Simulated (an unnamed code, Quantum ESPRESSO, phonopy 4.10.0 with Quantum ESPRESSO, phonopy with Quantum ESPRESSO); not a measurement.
**LiBe3 (Pm-3m): what a setting does to phonons from forces**

Aim: how the phonons of LiBe3 (Pm-3m) from displaced cells move with one setting.

Program: Quantum ESPRESSO 7.5. Level of theory: DFT LDA, plane waves, GBRV ultrasoft pseudopotentials (first level). Results are calculated unless marked as measured.

Most raw output is cut from this account.

The structure was built from a prototype and need not be the compound's stable phase.

## 1. Starting point

Symmetry: Pm-3m, No. 221, cubic system. Conventional cell: a = 3.509 Å, b = 3.509 Å, c = 3.509 Å, α = 90.00°, β = 90.00°, γ = 90.00°. Nearest to Li lie 12 Be at 2.48 Å. Be has 4 Li at 2.48 Å and 8 Be at 2.48 Å nearest. Farther neighbours are not listed.

## 2. A first look

A cheap run with smearing and empty bands tells whether the crystal has a gap, which sets the smearing width and the k meshes later on.

This step: DFT LDA, scalar-relativistic, plane waves, PAW; PAW set soft_1 (unnamed code).

Input file input.yaml:

```yaml
crystal:
  lattice:
    - [3.50882129, 0.0, 0.0]
    - [0.0, 3.50882129, 0.0]
    - [0.0, 0.0, 3.50882129]
  atoms:
    - { symbol: Li, position: [0.0, 0.0, 0.0] }
    - { symbol: Be, position: [0.0, 0.5, 0.5] }
    - { symbol: Be, position: [0.5, 0.0, 0.5] }
    - { symbol: Be, position: [0.5, 0.5, 0.0] }
kpoints:
  mp_grid: { grid: [6, 6, 6] }
hamiltonian:
  xc: lda
  pseudopotentials: { kind: paw, paw: { folder: soft_1 }, xc_functional: pbe }
scf:
  occupations: { method: gaussian, width: 0.1 }
output:
  forces: true
  stress: true
  eigenvalues: true
```

On the command line:

```bash
> dft run input.yaml --threads 4 --pin off --max-ram 9216MiB --backend cpu --events-out ev --progress --plain --runs-dir out
```

Wall time 0.81 s (4 threads of Arm Neoverse V1, shared host); peak memory 0.26 GiB; 1.2 s of CPU time.

Worked out from the results:

- pressure: -13.85 GPa
- volume per atom: 10.80 Å³
- gap on the k-mesh: 0 eV

No gap opens on this mesh, so smearing is kept; the start stands at -14 GPa.

## 3. Relaxing the cell, Quantum ESPRESSO LDA

A level has its own equilibrium cell, which is sought here. Plane waves with GBRV ultrasoft potentials: the basis doesn't move with the atoms and converges with the cutoff.

This step: DFT LDA, plane waves, GBRV ultrasoft pseudopotentials (Quantum ESPRESSO 7.5).

Input file relax.py:

```python
import os
import numpy as np
from ase.io import read, write
from ase.calculators.espresso import Espresso, EspressoProfile
from ase.constraints import FixSymmetry
from ase.optimize import BFGS
from ase.filters import FrechetCellFilter

def calculator(label):
    return Espresso(profile=EspressoProfile(command='mpirun -n 4 pw.x -nk 4', pseudo_dir=os.path.abspath('pseudo')), directory=label,
                    pseudopotentials={'Li': 'Li.upf', 'Be': 'Be.upf'}, kpts=(12, 12, 12),
                    input_data=dict(ecutwfc=61.0, ecutrho=366.0, occupations='smearing', smearing='fd', degauss=0.00735, conv_thr=1e-10,
                                    mixing_beta=0.7, electron_maxstep=200, tprnfor=True, tstress=True, disk_io='none'))

atoms = read('POSCAR')
atoms.set_constraint(FixSymmetry(atoms, symprec=1e-3))
atoms.calc = calculator('relax')
opt = BFGS(FrechetCellFilter(atoms), trajectory='relax.traj')
if not opt.run(fmax=0.002, steps=80):
    raise RuntimeError('relaxation not converged')
print('cell', atoms.cell.cellpar().round(4), 'volume per atom', round(atoms.get_volume() / len(atoms), 4))
```

Input file POSCAR:

```
Li Be
 1.0000000000000000
     3.5088212900000002    0.0000000000000000    0.0000000000000000
     0.0000000000000000    3.5088212900000002    0.0000000000000000
     0.0000000000000000    0.0000000000000000    3.5088212900000002
 Li  Be 
   1   3
Direct
  0.0000000000000000  0.0000000000000000  0.0000000000000000
  0.0000000000000000  0.5000000000000000  0.5000000000000000
  0.5000000000000000  0.0000000000000000  0.5000000000000000
  0.5000000000000000  0.5000000000000000  0.0000000000000000
```

On the command line:

```bash
> python relax.py
```

Relaxation path:

```
step  energy less that of the first step (eV)  volume (Å³)
   1                                   0.0000        43.20
   2                                  -0.0357        42.78
   3                                  -0.3949        36.82
   4                                  -0.4296        34.26
   5                                  -0.4307        34.63
   6                                  -0.4307        34.62
```

```
conventional cell, symmetrised  before  after   change
                         a (Å)   3.509  3.259   -7.1 %
                         b (Å)   3.509  3.259   -7.1 %
                         c (Å)   3.509  3.259   -7.1 %
              volume (Å³/atom)   10.80   8.65  -19.9 %
```

Final coordinates:

```cif
data_structure
_symmetry_space_group_name_H-M 'P 1'
_symmetry_Int_Tables_number 1
_cell_length_a 3.2591
_cell_length_b 3.2591
_cell_length_c 3.2591
_cell_angle_alpha 90.000
_cell_angle_beta 90.000
_cell_angle_gamma 90.000
_cell_volume 34.62
loop_
_atom_site_label
_atom_site_type_symbol
_atom_site_fract_x
_atom_site_fract_y
_atom_site_fract_z
_atom_site_occupancy
Li1 Li 0.00000 0.00000 0.00000 1
Be2 Be 0.00000 0.50000 0.50000 1
Be3 Be 0.50000 0.00000 0.50000 1
Be4 Be 0.50000 0.50000 0.00000 1
```

Worked out from the results:

```
volume per atom : 8.654 Å³
```

The cutoff is raised for this step, since the stress converges more slowly than the forces and a low one would shrink the cell.

## 4. Forces on displaced atoms, k mesh 16×16×16

At the zone centre all cells move alike, so single atoms of the unit cell are moved, by 0.02 Å along the few directions that symmetry leaves unlike.

Input file forces.py:

```python
import os
import numpy as np
from ase.io import read, write
from ase.calculators.espresso import Espresso, EspressoProfile
from glob import glob

def calculator(label):
    return Espresso(profile=EspressoProfile(command='mpirun -n 4 pw.x -nk 4', pseudo_dir=os.path.abspath('pseudo')), directory=label,
                    pseudopotentials={'Li': 'Li.upf', 'Be': 'Be.upf'}, kpts=(16, 16, 16),
                    input_data=dict(ecutwfc=45.0, ecutrho=270.0, occupations='smearing', smearing='fd', degauss=0.00735, conv_thr=1e-10,
                                    mixing_beta=0.7, electron_maxstep=200, tprnfor=True, tstress=False, disk_io='none'))

forces = []
for name in sorted(glob('POSCAR-*')):
    atoms = read(name, format='vasp')
    atoms.calc = calculator(name.replace('POSCAR', 'disp'))
    forces.append(atoms.get_forces())
    print(name, 'energy', round(atoms.get_potential_energy(), 6), 'eV  largest force', round(float(abs(forces[-1]).max()), 5), 'eV/A', flush=True)
np.save('forces.npy', np.array(forces))
```

Input file POSCAR:

```
Li Be
 1.0000000000000000
     3.2590830999999980    0.0000000000000000    0.0000000000000000
     0.0000000000000000    3.2590830999999980    0.0000000000000000
     0.0000000000000000    0.0000000000000000    3.2590830999999980
 Li  Be 
   1   3
Direct
  0.0000000000000000  0.0000000000000000  0.0000000000000000
  0.0000000000000000  0.5000000000000000  0.5000000000000000
  0.5000000000000000  0.0000000000000000  0.5000000000000000
  0.5000000000000000  0.5000000000000000  0.0000000000000000
```

Input file displace.py:

```python
import phonopy
from phonopy.interface.calculator import read_crystal_structure, write_supercells_with_displacements

cell, info = read_crystal_structure('POSCAR', interface_mode='vasp')
ph = phonopy.Phonopy(cell, supercell_matrix=[1, 1, 1], primitive_matrix='P')
ph.generate_displacements(distance=0.02)
write_supercells_with_displacements('vasp', ph.supercell, ph.supercells_with_displacements)
ph.save('phonopy_disp.yaml')
print(len(ph.supercells_with_displacements), 'displaced supercells of', len(ph.supercell), 'atoms')
```

On the command line:

```bash
> python displace.py
> python forces.py
```

The largest force components lie between 0.11 and 0.17 eV/Å. The forces are taken at 45 Ry, well under the cutoff of the relaxation, so they carry a larger basis error.

## 5. Force constants by phonopy, k mesh 16×16×16

Forces over shifts give the constants, symmetry fills in the rest, and the drift of the forces is removed so that the acoustic modes vanish at Γ.

Input file phonons.py:

```python
import numpy as np
import phonopy

ph = phonopy.load('phonopy_disp.yaml', produce_fc=False, is_nac=False)
f = np.load('forces.npy')
ph.forces = f - f.mean(axis=1, keepdims=True)
ph.produce_force_constants()
ph.symmetrize_force_constants()
ph.run_qpoints([[0, 0, 0]])
print('THz', np.round(ph.qpoints.frequencies[0], 3))
ph.set_irreps([0, 0, 0], degeneracy_tolerance=0.05)
ph.show_irreps()
```

On the command line:

```bash
> python phonons.py
```

Numbers from this step:

| Quantity | Value |
| --- | --- |
| highest optical zone-centre mode (no LO-TO term) | 673.3 cm⁻¹ |
| lowest optical zone-centre mode | 476.7 cm⁻¹ |

No LO-TO term; unit eigenvectors of the mass-weighted matrix. The modes at Γ (shares of kinetic energy by element, %):

```
mode  frequency (cm⁻¹)  symmetry  Li %  Be %
   1               0.0       T1u    20    80
   2               0.0       T1u    20    80
   3               0.0       T1u    20    80
   4             476.7       T1u    10    90
   5             476.7       T1u    10    90
   6             476.7       T1u    10    90
   7             542.1       T2u     0   100
   8             542.1       T2u     0   100
   9             542.1       T2u     0   100
  10             673.3       T1u    70    30
  11             673.3       T1u    70    30
  12             673.3       T1u    70    30
```

Displacements in mode 4 (476.7 cm⁻¹), the largest set to 1:
```
Li1  0.00 -0.42  0.18
Be2  0.01 -0.34  0.15
Be3  0.00  1.00  0.15
Be4  0.00 -0.34 -0.43
```

Displacements in mode 10 (673.3 cm⁻¹), the largest set to 1:
```
Li1  1.00 -0.70  0.20
Be2  0.05  0.29 -0.08
Be3 -0.41 -0.03 -0.08
Be4 -0.41  0.29  0.01
```

The lowest optical mode at Γ lies at 477 cm⁻¹.

## 6. Displaced cells, k mesh 5×5×5

Forces are sums over the zone, so the k mesh is scanned at a fixed cell.

forces.py: that of step 4 with these lines changed.

```diff
@@ -8,3 +8,3 @@
     return Espresso(profile=EspressoProfile(command='mpirun -n 4 pw.x -nk 4', pseudo_dir=os.path.abspath('pseudo')), directory=label,
-                    pseudopotentials={'Li': 'Li.upf', 'Be': 'Be.upf'}, kpts=(16, 16, 16),
+                    pseudopotentials={'Li': 'Li.upf', 'Be': 'Be.upf'}, kpts=(5, 5, 5),
                     input_data=dict(ecutwfc=45.0, ecutrho=270.0, occupations='smearing', smearing='fd', degauss=0.00735, conv_thr=1e-10,
```

POSCAR is that of step 4.

displace.py is that of step 4.

On the command line:

```bash
> python displace.py
> python forces.py
```

The largest force components lie between 0.11 and 0.17 eV/Å.

## 7. From forces to phonons, k mesh 5×5×5

phonons.py is that of step 5.

On the command line:

```bash
> python phonons.py
```

The highest optical mode goes from 673 cm⁻¹ in the first run to 670 cm⁻¹ in the same cell.

## 8. Side by side: Quantum ESPRESSO LDA GBRV ultrasoft 45 (own cell), k 16x16x16 and Quantum ESPRESSO LDA GBRV ultrasoft 45, k 5x5x5

Both runs label their modes, so like is set beside like.

Numbers from this step:

* root-mean-square difference: 7.12 cm⁻¹
* largest difference: 11.15 cm⁻¹

Optical modes, paired by symmetry label. Frequencies side by side, by row:

```
q (reciprocal lattice)  mode  Quantum ESPRESSO LDA GBRV ultrasoft 45 (own cell), k 16x16x16 (cm⁻¹)  Quantum ESPRESSO LDA GBRV ultrasoft 45, k 5x5x5 (cm⁻¹)
                 0 0 0     4                                                                 476.7                                                   465.5
                 0 0 0     5                                                                 476.7                                                   465.5
                 0 0 0     6                                                                 476.7                                                   465.5
                 0 0 0     7                                                                 542.1                                                   538.2
                 0 0 0     8                                                                 542.1                                                   538.2
                 0 0 0     9                                                                 542.1                                                   538.2
                 0 0 0    10                                                                 673.3                                                   669.8
                 0 0 0    11                                                                 673.3                                                   669.8
                 0 0 0    12                                                                 673.3                                                   669.8
```

The largest difference on the solved modes is 11.2 cm⁻¹, 1.7 % of the first level's highest frequency, on a mode that goes from 477 to 466 cm⁻¹.

## 9. Forces on displaced atoms, k mesh 7×7×7

forces.py: that of step 6 with these lines changed.

```diff
@@ -8,3 +8,3 @@
     return Espresso(profile=EspressoProfile(command='mpirun -n 4 pw.x -nk 4', pseudo_dir=os.path.abspath('pseudo')), directory=label,
-                    pseudopotentials={'Li': 'Li.upf', 'Be': 'Be.upf'}, kpts=(5, 5, 5),
+                    pseudopotentials={'Li': 'Li.upf', 'Be': 'Be.upf'}, kpts=(7, 7, 7),
                     input_data=dict(ecutwfc=45.0, ecutrho=270.0, occupations='smearing', smearing='fd', degauss=0.00735, conv_thr=1e-10,
```

POSCAR is that of step 6.

displace.py is that of step 6.

On the command line:

```bash
> python displace.py
> python forces.py
```

The largest force components lie between 0.11 and 0.17 eV/Å.

## 10. Force constants by phonopy, k mesh 7×7×7

phonons.py is that of step 7.

On the command line:

```bash
> python phonons.py
```

The highest optical mode goes from 673.3 cm⁻¹ in the first run to 675.8 cm⁻¹ in the same cell.

## 11. The two compared: Quantum ESPRESSO LDA GBRV ultrasoft 45 (own cell), k 16x16x16 and Quantum ESPRESSO LDA GBRV ultrasoft 45, k 7x7x7

Numbers from this step:

```
root-mean-square difference : 5.6 cm⁻¹
largest difference          : 9.09 cm⁻¹
```

Optical modes, paired by symmetry label. Frequencies side by side, by row:

```
q (reciprocal lattice)  mode  Quantum ESPRESSO LDA GBRV ultrasoft 45 (own cell), k 16x16x16 (cm⁻¹)  Quantum ESPRESSO LDA GBRV ultrasoft 45, k 7x7x7 (cm⁻¹)
                 0 0 0     4                                                                 476.7                                                   485.8
                 0 0 0     5                                                                 476.7                                                   485.8
                 0 0 0     6                                                                 476.7                                                   485.8
                 0 0 0     7                                                                 542.1                                                   539.8
                 0 0 0     8                                                                 542.1                                                   539.8
                 0 0 0     9                                                                 542.1                                                   539.8
                 0 0 0    10                                                                 673.3                                                   675.8
                 0 0 0    11                                                                 673.3                                                   675.8
                 0 0 0    12                                                                 673.3                                                   675.8
```

The largest difference on the solved modes is 9.1 cm⁻¹, 1.4 % of the first level's highest frequency, on a mode that goes from 477 to 486 cm⁻¹.

## 12. Forces on displaced atoms, k mesh 10×10×10

forces.py: that of step 9 with these lines changed.

```diff
@@ -8,3 +8,3 @@
     return Espresso(profile=EspressoProfile(command='mpirun -n 4 pw.x -nk 4', pseudo_dir=os.path.abspath('pseudo')), directory=label,
-                    pseudopotentials={'Li': 'Li.upf', 'Be': 'Be.upf'}, kpts=(7, 7, 7),
+                    pseudopotentials={'Li': 'Li.upf', 'Be': 'Be.upf'}, kpts=(10, 10, 10),
                     input_data=dict(ecutwfc=45.0, ecutrho=270.0, occupations='smearing', smearing='fd', degauss=0.00735, conv_thr=1e-10,
```

POSCAR is that of step 9.

displace.py is that of step 9.

On the command line:

```bash
> python displace.py
> python forces.py
```

The largest force components lie between 0.11 and 0.17 eV/Å.

## 13. Force constants by phonopy, k mesh 10×10×10

phonons.py is that of step 10.

On the command line:

```bash
> python phonons.py
```

The highest optical mode goes from 673.3 cm⁻¹ in the first run to 672.8 cm⁻¹ in the same cell.

## 14. The two compared: Quantum ESPRESSO LDA GBRV ultrasoft 45 (own cell), k 16x16x16 and Quantum ESPRESSO LDA GBRV ultrasoft 45, k 10x10x10

Modes are paired by rank here, not by symmetry.

Worked out from the results:

| Quantity | Value |
| --- | --- |
| root-mean-square difference | 0.78 cm⁻¹ |
| largest difference | 1.24 cm⁻¹ |

Mode numbers are those of the first run; the acoustic modes at Γ are left out. Frequencies side by side, by row:

```
q (reciprocal lattice)  mode  Quantum ESPRESSO LDA GBRV ultrasoft 45 (own cell), k 16x16x16 (cm⁻¹)  Quantum ESPRESSO LDA GBRV ultrasoft 45, k 10x10x10 (cm⁻¹)
                 0 0 0     4                                                                 476.7                                                      475.4
                 0 0 0     5                                                                 476.7                                                      475.4
                 0 0 0     6                                                                 476.7                                                      475.4
                 0 0 0     7                                                                 542.1                                                      542.1
                 0 0 0     8                                                                 542.1                                                      542.1
                 0 0 0     9                                                                 542.1                                                      542.1
                 0 0 0    10                                                                 673.3                                                      672.8
                 0 0 0    11                                                                 673.3                                                      672.8
                 0 0 0    12                                                                 673.3                                                      672.8
```

The largest difference on the solved modes is 1.24 cm⁻¹, 0.18 % of the first level's highest frequency.

(Continued in part 2 of 2.)

[Host names and launcher messages were left out of these logs when they were recorded.]

[Logs are printed without paths, hosts, clocks, repeated set-up lines and the standing remarks that a program may print on its own settings, such as how far it seeks lower states.]

[Hosts, paths, dates, database ids (printed as entryN), source tags and the programs' standing remarks are cut or masked in the printed files.]
